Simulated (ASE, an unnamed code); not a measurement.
## A ladder of settings on random fluorite-type alloy of CaF2 and CdF2 (96 atoms)

One fixed geometry of random fluorite-type alloy of CaF2 and CdF2 (96 atoms) is solved on a ladder of settings. A setting counts as converged where the r.m.s. difference of forces stays under 1 % of the r.m.s. force.

Program: the unnamed code. Level of theory: Kohn-Sham DFT, PBE, PAW (set soft_2), plane waves. Results are calculated unless marked as measured.

### 1. The structure

The cell holds 96 atoms: 20 Ca, 64 F and 12 Cd. Its edges and angles: a = 10.871 Å, b = 10.871 Å, c = 10.871 Å, α = 90.0°, β = 90.0°, γ = 90.0°. It derives from CaF2 (fluorite-type) and CdF2, repeated 2×2×2. Fluorite-type CaF2, 2 x 2 x 2 conventional cells, 12 of 32 Ca sites given to Cd at random (x = 0.375), lattice by Vegard's rule (a = 5.436 Å); every coordinate displaced by a Gaussian of 0.09 Å.

Limits known from the start: The host structure and its lattice constant were typed by rule, without a check against the phase diagram. Only the Γ point is sampled in the main run, in a cell whose shortest periodic width is 11 Å.

### 2. Plane-wave single point

This run is the reference for what follows, at a cutoff of 420 eV.

input.yaml

```yaml
crystal:
  lattice:
    - [10.8712, 0.0, 0.0]
    - [0.0, 10.8712, 0.0]
    - [0.0, 0.0, 10.8712]
  atoms:
    - { symbol: Ca, position: [0.99782, 0.99577, 0.99434] }
    - { symbol: F, position: [0.12147, 0.12205, 0.12148] }
    - { symbol: F, position: [0.36889, 0.37627, 0.37205] }
    - { symbol: Ca, position: [0.99104, 0.24033, 0.23876] }
    - { symbol: F, position: [0.14021, 0.37775, 0.38029] }
    - { symbol: F, position: [0.36473, 0.1243, 0.14673] }
    - { symbol: Ca, position: [0.25046, 0.0027, 0.24394] }
    - { symbol: F, position: [0.39043, 0.12811, 0.36245] }
    - { symbol: F, position: [0.12031, 0.3862, 0.12992] }
    - { symbol: Ca, position: [0.256, 0.24725, 0.9874] }
    - { symbol: F, position: [0.36766, 0.36027, 0.12772] }
    - { symbol: F, position: [0.11481, 0.11488, 0.37952] }
    - { symbol: Ca, position: [0.00578, 0.01057, 0.50083] }
    - { symbol: F, position: [0.13187, 0.12791, 0.62749] }
    - { symbol: F, position: [0.36183, 0.36519, 0.8816] }
    - { symbol: Cd, position: [0.00689, 0.24081, 0.76361] }
    - { symbol: F, position: [0.11574, 0.36648, 0.87479] }
    - { symbol: F, position: [0.37136, 0.11474, 0.62486] }
    - { symbol: Ca, position: [0.2495, 0.01205, 0.75576] }
    - { symbol: F, position: [0.37976, 0.11986, 0.87972] }
    - { symbol: F, position: [0.13229, 0.37534, 0.62427] }
    - { symbol: Ca, position: [0.24367, 0.25466, 0.50403] }
    - { symbol: F, position: [0.3679, 0.37834, 0.62572] }
    - { symbol: F, position: [0.12786, 0.11571, 0.88744] }
    - { symbol: Ca, position: [0.99983, 0.50107, 0.99978] }
    - { symbol: F, position: [0.13428, 0.62656, 0.12432] }
    - { symbol: F, position: [0.36599, 0.87568, 0.38025] }
    - { symbol: Ca, position: [0.00973, 0.74149, 0.26111] }
    - { symbol: F, position: [0.12276, 0.87317, 0.35767] }
    - { symbol: F, position: [0.36546, 0.61165, 0.12314] }
    - { symbol: Cd, position: [0.24469, 0.50501, 0.24593] }
    - { symbol: F, position: [0.36752, 0.62879, 0.3772] }
    - { symbol: F, position: [0.12423, 0.88933, 0.11377] }
    - { symbol: Cd, position: [0.25771, 0.75698, 0.99985] }
    - { symbol: F, position: [0.36844, 0.86655, 0.1147] }
    - { symbol: F, position: [0.11486, 0.64794, 0.36895] }
    - { symbol: Cd, position: [0.00284, 0.49253, 0.49125] }
    - { symbol: F, position: [0.13208, 0.62357, 0.61964] }
    - { symbol: F, position: [0.37563, 0.85952, 0.88017] }
    - { symbol: Cd, position: [0.99787, 0.74322, 0.75956] }
    - { symbol: F, position: [0.13081, 0.87737, 0.86092] }
    - { symbol: F, position: [0.38581, 0.6372, 0.61781] }
    - { symbol: Ca, position: [0.24977, 0.50075, 0.74196] }
    - { symbol: F, position: [0.37553, 0.63612, 0.87018] }
    - { symbol: F, position: [0.13792, 0.88338, 0.62395] }
    - { symbol: Ca, position: [0.25377, 0.75573, 0.49461] }
    - { symbol: F, position: [0.37229, 0.88186, 0.63623] }
    - { symbol: F, position: [0.11468, 0.61304, 0.87494] }
    - { symbol: Cd, position: [0.49671, 0.00659, 0.99868] }
    - { symbol: F, position: [0.62037, 0.12589, 0.12759] }
    - { symbol: F, position: [0.87141, 0.39787, 0.36869] }
    - { symbol: Ca, position: [0.49964, 0.24058, 0.25279] }
    - { symbol: F, position: [0.62089, 0.36884, 0.37544] }
    - { symbol: F, position: [0.87636, 0.12553, 0.13096] }
    - { symbol: Ca, position: [0.74388, 0.99808, 0.24211] }
    - { symbol: F, position: [0.86025, 0.12215, 0.37715] }
    - { symbol: F, position: [0.63179, 0.37304, 0.12572] }
    - { symbol: Ca, position: [0.74971, 0.23654, 0.99846] }
    - { symbol: F, position: [0.87485, 0.36178, 0.11666] }
    - { symbol: F, position: [0.61237, 0.12313, 0.36813] }
    - { symbol: Cd, position: [0.49617, 0.99811, 0.5035] }
    - { symbol: F, position: [0.61599, 0.1034, 0.63738] }
    - { symbol: F, position: [0.87811, 0.36117, 0.89013] }
    - { symbol: Ca, position: [0.50774, 0.23955, 0.73415] }
    - { symbol: F, position: [0.6376, 0.3672, 0.87617] }
    - { symbol: F, position: [0.87735, 0.12511, 0.62401] }
    - { symbol: Cd, position: [0.74701, 0.9973, 0.74834] }
    - { symbol: F, position: [0.87415, 0.13201, 0.87109] }
    - { symbol: F, position: [0.61043, 0.36493, 0.63056] }
    - { symbol: Ca, position: [0.74847, 0.26023, 0.48448] }
    - { symbol: F, position: [0.88715, 0.35927, 0.62495] }
    - { symbol: F, position: [0.62557, 0.12224, 0.86556] }
    - { symbol: Cd, position: [0.50323, 0.50059, 0.99205] }
    - { symbol: F, position: [0.62596, 0.60876, 0.14385] }
    - { symbol: F, position: [0.8659, 0.86136, 0.37675] }
    - { symbol: Ca, position: [0.50158, 0.74964, 0.24238] }
    - { symbol: F, position: [0.64163, 0.88362, 0.38456] }
    - { symbol: F, position: [0.86691, 0.62232, 0.13265] }
    [... 12 atom lines left out ...]
    - { symbol: Ca, position: [0.75945, 0.50499, 0.75305] }
    - { symbol: F, position: [0.86933, 0.62683, 0.88033] }
    - { symbol: F, position: [0.62566, 0.88558, 0.61248] }
    - { symbol: Ca, position: [0.75456, 0.75079, 0.49062] }
    - { symbol: F, position: [0.87037, 0.87526, 0.62239] }
    - { symbol: F, position: [0.62961, 0.61925, 0.87473] }
kpoints:
  mp_grid: { grid: [1, 1, 1] }
hamiltonian:
  xc: pbe
scf:
  occupations: { method: fixed }
output:
  forces: true
  stress: true
  populations: true
  dos:
    method: { smearing: { sigma: 0.15 } }
    de: 0.1
    projected: { site_lists: { Ca: [Ca], Cd: [Cd], F: [F] } }
  eigenvalues: true
  write_density: true
  write_potential: true
  volumetric_format: npy
```

The run is started by

```bash
dft run input.yaml --threads 8 --pin off --max-ram 15872MiB --backend cpu --events-out ev --progress --plain --runs-dir out
```

Numbers of over 12 decimals in the logs are rounded to 6 here.

What it wrote:

```text
Engine: dft, aarch64-unknown-linux-gnu
Pseudopotentials: kind: paw
Pseudopotential: Ca, paw, valence charge 10, recommended cutoff 420 eV (normal), Ca.paw
Pseudopotential: F, paw, valence charge 7, recommended cutoff 420 eV (normal), F.paw
Pseudopotential: Cd, paw, valence charge 20, recommended cutoff 420 eV (normal), Cd.paw
[... 5 lines on functional and potentials left out ...]
Crystal: 96 atoms, lattice volume = 1284.791 Å³
Basis set: ecut = 420 eV, 25269 PW (Γ), exchange–correlation on 150×150×150 points (8 copies of the dense FFT grid, shifted against one another)
Bands: 540, of which v1, the nominal top of the filled ones, is band 444 counted from 1 (443 counted from 0)
Symmetry: 1 space group operations
Space group: P1 (ITA 1), of the structure as read, at distance tolerance 1.1e-4 Å
k-points: 1
[... 7 lines on functional and potentials left out ...]
Initial density: superposition of atomic densities (neutral atoms: chi_scale 0, normalization atom), corrected by the library's trained network
Initial wavefunctions: pseudopotential atomic-orbital guess
Functional: x = pbe(κ = 0.804, μ = 0.219515), c = pbe(β = 0.066725)
SCF iter   1: F=—  HF=-187253.755286 eV  |F-HF|=—  |Δ(HF+E_count)|=         —  Δρ=1.32e-3  dr2=2.19e-2  ethr=1.77e-3  ⟨swp⟩=5.0  Hψ=1704  notcnv=0  defer=93
preconditioner: auto → Resta (q_TF=auto, 2.565 Å⁻¹)  ε∞=3.9  [insulator: Δε(μ)=3.830 eV  Ē_g=16.769 eV  n_scr=364 (ndim 8)  ℏωp=28.4 eV  f_vac=0.128  ε∞_Penn≈3.9]
SCF iter   2: F=—  HF=-187253.760965 eV  |F-HF|=—  |Δ(HF+E_count)|=   5.68e-3  Δρ=6.55e-4  dr2=6.07e-3  ethr=2.47e-6  ⟨swp⟩=2.0  Hψ=999  notcnv=0  defer=94
SCF iter   3: F=—  HF=-187253.762513 eV  |F-HF|=—  |Δ(HF+E_count)|=   1.55e-3  Δρ=2.89e-4  dr2=1.97e-3  ethr=6.84e-7  ⟨swp⟩=2.0  Hψ=700  notcnv=0  defer=94
SCF iter   4: F=—  HF=-187253.762390 eV  |F-HF|=—  |Δ(HF+E_count)|=   1.23e-4  Δρ=9.29e-5  dr2=1.21e-4  ethr=2.22e-7  ⟨swp⟩=2.0  Hψ=705  notcnv=0  defer=94
SCF iter   5: F=—  HF=-187253.762441 eV  |F-HF|=—  |Δ(HF+E_count)|=   5.07e-5  Δρ=5.90e-5  dr2=2.90e-5  ethr=1.37e-8  ⟨swp⟩=2.0  Hψ=822  notcnv=0  defer=92
SCF iter   6: F=—  HF=-187253.758293 eV  |F-HF|=—  |Δ(HF+E_count)|=   4.15e-3  Δρ=2.26e-5  dr2=4.60e-6  ethr=3.26e-9  ⟨swp⟩=2.0  Hψ=916  notcnv=0  defer=90
SCF iter   7: F=—  HF=-187253.758296 eV  |F-HF|=—  |Δ(HF+E_count)|=   2.71e-6  Δρ=7.39e-6  dr2=5.53e-7  ethr=5.18e-10  ⟨swp⟩=2.0  Hψ=823  notcnv=0  defer=90
SCF iter   8: F=—  HF=-187253.758297 eV  |F-HF|=—  |Δ(HF+E_count)|=   8.67e-7  Δρ=4.60e-6  dr2=1.81e-7  ethr=1.13e-11  ⟨swp⟩=19.0  Hψ=4834  notcnv=0
SCF iter   9: F=-187253.758297 eV  HF=-187253.758297 eV  |F-HF|=1.05e-8  |Δ(HF+E_count)|=   5.24e-8  Δρ=1.32e-6  dr2=1.42e-8  ethr=1.13e-11  ⟨swp⟩=8.0  Hψ=3066  notcnv=0
SCF 1 converged in 9 iterations: F = -187253.758297 eV  dr2 = 1.42e-8
  greatest PAW one-centre occupation: 1.001 electrons in one spin orbital (limit 2), on the Cd atom at site 78 (counted from 0), in its partial waves of l = 1
SCF converged after 9 iterations
Free energy (F): -187253.758297 eV
Harris-Foulkes:  -187253.758297 eV  (|F-HF|=1.05e-8)
Internal energy: -187253.758297 eV  (E = F + TS)
E sigma→0 (E₀):  -187253.758297 eV
Fermi energy:    5.085429 eV
--- Per-component energies (eV) ---
  E_band       = -9747.733408
  E_kinetic    = 24936.670614
  E_local      = -94124.477453  (includes V_loc(G=0)·N_el)
  E_nonlocal   = 6419.752262
  E_hartree    = 38888.361235
  E_xc         = -10010.728442
  E_vxc        = -12678.495544  (∫ρ·V_xc dr)
  E_paw        = -79051.345991  (= ΣΔE_a)
  E_vpaw       = -12078.032340  (= ΣTr[D̂ρ^β])
  E_aug_tail   = 0.132249  (compensation charges beyond the density's cutoff)
  E_ewald      = -74312.122770
  E_smearing   = -0.000000  (= −TS)
  E_closure    = 0.000000  (closes the sum)
  Σ components = -187253.758297   (vs F -187253.758297, Δ=0.00e0)
--- Forces (eV/Å), atoms counted from 1 ---
  atom   1  Ca     0.11332472    -0.13196395     0.39059310
  atom   2  F     -0.05209925     0.58527573     0.22747304
  atom   3  F      0.50568874    -0.00234298     0.49625673
  atom   4  Ca     0.89473398     0.86266093     0.50243880
  atom   5  F     -1.07526676     0.04655426    -0.24685972
  atom   6  F      0.69141850    -0.07912464    -2.10555208
  atom   7  Ca    -0.81895750    -0.57211836     0.71179905
  atom   8  F     -1.63428309    -0.81417437     1.82206487
  atom   9  F     -0.18803888    -0.57770151    -0.16786018
  atom  10  Ca    -0.99493132    -0.06286725     2.10984905
  atom  11  F      0.40441633     0.40525681    -0.40913885
  atom  12  F      0.75424674     1.07965928    -0.64360242
  atom  13  Ca    -1.01541489    -1.54262584     0.50683283
  atom  14  F     -0.31128650     0.23710954     0.26536913
[...]
atom  95  F      0.42873262     0.03197137     0.69133308
  atom  96  F     -0.38477591     0.22767385     0.00938454
  max |Σ_I F_I| component: 9.37e-5 eV/Å
--- Stress (GPa, compression-positive) ---
        6.280053       0.310835      -0.253287
        0.310835       6.237817      -0.743063
       -0.253287      -0.743063       6.021455
  P = ⅓ Tr σ = 6.1798 GPa (61.798 kbar)
--- Band table (eV) ---
  k-point 0: bands = ["-94.5742", "-94.3850", "-94.1532", "-93.9923", [... 524 levels ...], "14.7629", "14.8068", "14.8489", "14.8749", "14.8941", "14.9003", "14.9413", "14.9825", "14.9972", "15.0156", "15.0351", "15.0571"]
--- Löwdin populations: 96 sites ---
  site symbol       q [e]
     0     Ca      8.2630
     1      F      7.7679
     2      F      7.7515
[...]
95      F      7.7157
  spilling = 0.006604 (of n_electrons = 888.000000)
```

Run time: 15 s. Hardware: 8 threads of Arm Neoverse V2, shared host; peak memory 2.1 GiB; 1.9 min of CPU time.

Reading the cycles: dr2 is the Hartree energy of the density residual (eV), the measure of convergence; HF is the Harris–Foulkes estimate of the energy, which meets the free energy F at convergence.

Read from the output:

```yaml
free_energy: -187253.7583 eV
free_energy_per_atom: -1950.5600 eV/atom
scf_cycles: 9
pressure: 6.18 GPa
r_m_s_force_component: 0.8004 eV/Å
longest_force: 4.131 eV/Å
fermi_energy: 5.085 eV
spacing_of_highest_filled_and_lowest_empty_level: 3.805 eV
spilling_of_the_projection: 0.006604
```

The r.m.s. force component of 0.80 eV/Å and the pressure of 6.2 GPa set the scale for the differences below.

### 3. Own harder PAW set (1050 eV)

The potentials are swapped, which tests an error that a higher cutoff doesn't remove. Both sets freeze the same number of core electrons. Besides, the cutoff goes from 420 to 1050 eV.

This step: Kohn-Sham DFT, PBE, PAW (dft set), plane waves (unnamed code).

input.yaml, the sections that differ from step 2:

```yaml
hamiltonian:
  xc: pbe
  pseudopotentials: { kind: paw, source: dft }
output:
  forces: true
  stress: true
  populations: intrinsic
  dos:
    method: { smearing: { sigma: 0.08 } }
    de: 0.1
    projected: { site_lists: { Ca: [Ca], Cd: [Cd], F: [F] } }
  eigenvalues: true
# crystal, kpoints, scf: as in step 2
```

What it wrote:

```text
[...]
Crystal: 96 atoms, lattice volume = 1284.791 Å³
Basis set: ecut = 1050 eV, 99561 PW (Γ), exchange–correlation on 240×240×240 points (8 copies of the dense FFT grid, shifted against one another)
Bands: 540, of which v1, the nominal top of the filled ones, is band 444 counted from 1 (443 counted from 0)
Symmetry: 1 space group operations
[...]
k-points: 1
[...]
SCF iter   1: F=—  HF=-187418.423795 eV  |F-HF|=—  |Δ(HF+E_count)|=         —  Δρ=2.03e-1  dr2=4.69e2  ethr=3.10e-3  ⟨swp⟩=6.0  Hψ=1715  notcnv=0  defer=93
[...]
SCF iter  12: F=—  HF=-187271.841823 eV  |F-HF|=—  |Δ(HF+E_count)|=   1.82e-6  Δρ=4.53e-6  dr2=1.72e-7  ethr=2.53e-10  ⟨swp⟩=2.0  Hψ=827  notcnv=0  defer=89
SCF iter  13: F=-187271.841824 eV  HF=-187271.841824 eV  |F-HF|=1.86e-8  |Δ(HF+E_count)|=   2.79e-7  Δρ=1.76e-6  dr2=3.02e-8  ethr=1.13e-11  ⟨swp⟩=17.0  Hψ=3383  notcnv=0
SCF 1 converged in 13 iterations: F = -187271.841824 eV  dr2 = 3.02e-8
[...]
SCF converged after 13 iterations
Free energy (F): -187271.841824 eV
[...]
Internal energy: -187271.841824 eV  (E = F + TS)
E sigma→0 (E₀):  -187271.841824 eV
Fermi energy:    5.050021 eV
[...]
Σ components = -187271.841824   (vs F -187271.841824, Δ=0.00e0)
--- Forces (eV/Å), atoms counted from 1 ---
  atom   1  Ca     0.11287037    -0.13104081     0.38961124
  atom   2  F     -0.05189918     0.58468651     0.22696677
  atom   3  F      0.50601861    -0.00247341     0.49584434
  atom   4  Ca     0.89565523     0.86336273     0.50351543
[...]
atom  96  F     -0.38463547     0.22711802     0.00580941
  max |Σ_I F_I| component: 4.20e-5 eV/Å
--- Stress (GPa, compression-positive) ---
        6.265697       0.310345      -0.253349
        0.310345       6.224329      -0.744584
       -0.253349      -0.744584       6.007308
  P = ⅓ Tr σ = 6.1658 GPa (61.658 kbar)
--- Band table (eV) ---
[...]
--- intrinsic populations: 96 sites ---
  site symbol       q [e]
     0     Ca      8.2717
     1      F      7.8674
     2      F      7.8415
[...]
95      F      7.7892
  spilling = 0.000000 (of n_electrons = 888.000000)
```

Wall time 54 s (8 threads); peak memory 6.7 GiB.

Keys that differ from the reference: hamiltonian.pseudopotentials.kind = "paw" and hamiltonian.pseudopotentials.source = "dft".

Forces differ from the reference by 2.1 meV/Å r.m.s., 0.26 % of their size. It took 54 s and 13 cycles; the reference's time can't be set against it, since the two runs asked for unlike analyses.

### 4. Cutoff 500 eV

The basis is enlarged, to see how much basis error the reference still holds. It goes from 420 to 500 eV.

This step: Kohn-Sham DFT, PBE, PAW (set soft_2), plane waves (unnamed code).

input.yaml, the sections that differ from step 3:

```yaml
hamiltonian:
  xc: pbe
output:
  forces: true
  stress: true
  populations: true
  dos:
    method: { smearing: { sigma: 0.08 } }
    de: 0.1
    projected: { site_lists: { Ca: [Ca], Cd: [Cd], F: [F] } }
  eigenvalues: true
basis:
  ecutwfc: "500 eV"
# crystal, kpoints, scf: as in step 3
```

What it wrote:

```text
[...]
Crystal: 96 atoms, lattice volume = 1284.791 Å³
Basis set: ecut = 500 eV, 32531 PW (Γ), exchange–correlation on 160×160×160 points (8 copies of the dense FFT grid, shifted against one another)
Bands: 540, of which v1, the nominal top of the filled ones, is band 444 counted from 1 (443 counted from 0)
Symmetry: 1 space group operations
[...]
k-points: 1
[...]
SCF iter   1: F=—  HF=-187254.035295 eV  |F-HF|=—  |Δ(HF+E_count)|=         —  Δρ=1.77e-3  dr2=2.51e-2  ethr=1.77e-3  ⟨swp⟩=5.0  Hψ=1704  notcnv=0  defer=93
[...]
SCF iter   8: F=—  HF=-187254.039573 eV  |F-HF|=—  |Δ(HF+E_count)|=   8.24e-7  Δρ=4.46e-6  dr2=1.65e-7  ethr=1.13e-11  ⟨swp⟩=15.0  Hψ=3510  notcnv=0
SCF iter   9: F=-187254.039573 eV  HF=-187254.039573 eV  |F-HF|=8.44e-9  |Δ(HF+E_count)|=   2.87e-8  Δρ=1.23e-6  dr2=1.25e-8  ethr=1.13e-11  ⟨swp⟩=4.0  Hψ=1547  notcnv=0
SCF 1 converged in 9 iterations: F = -187254.039573 eV  dr2 = 1.25e-8
[...]
SCF converged after 9 iterations
Free energy (F): -187254.039573 eV
[...]
Internal energy: -187254.039573 eV  (E = F + TS)
E sigma→0 (E₀):  -187254.039573 eV
Fermi energy:    5.086009 eV
[...]
Σ components = -187254.039573   (vs F -187254.039573, Δ=0.00e0)
--- Forces (eV/Å), atoms counted from 1 ---
  atom   1  Ca     0.11319391    -0.13162944     0.39038914
  atom   2  F     -0.05205390     0.58491022     0.22715594
  atom   3  F      0.50587053    -0.00231563     0.49584816
  atom   4  Ca     0.89510444     0.86288250     0.50293656
[...]
atom  96  F     -0.38478859     0.22749802     0.00881014
  max |Σ_I F_I| component: 6.48e-5 eV/Å
--- Stress (GPa, compression-positive) ---
        6.279281       0.311027      -0.253549
        0.311027       6.238571      -0.743629
       -0.253549      -0.743629       6.021471
  P = ⅓ Tr σ = 6.1798 GPa (61.798 kbar)
--- Band table (eV) ---
[...]
--- Löwdin populations: 96 sites ---
  site symbol       q [e]
     0     Ca      8.2633
     1      F      7.7669
     2      F      7.7504
[...]
95      F      7.7147
  spilling = 0.006668 (of n_electrons = 888.000000)
```

It took 17 s on 8 threads; peak memory 2.5 GiB.

Forces differ from the reference by 0.44 meV/Å r.m.s., 0.055 % of their size, well within a tolerance of 1 %; the energy by -2.9 meV/atom.

[end of part 1 of 3]

[Logs are printed without paths, hosts, clocks, repeated set-up lines and the standing remarks that a program may print on its own settings, such as how far it seeks lower states.]

[Hosts, paths, dates, database ids (printed as entryN), source tags and the programs' standing remarks are cut or masked in the printed files.]
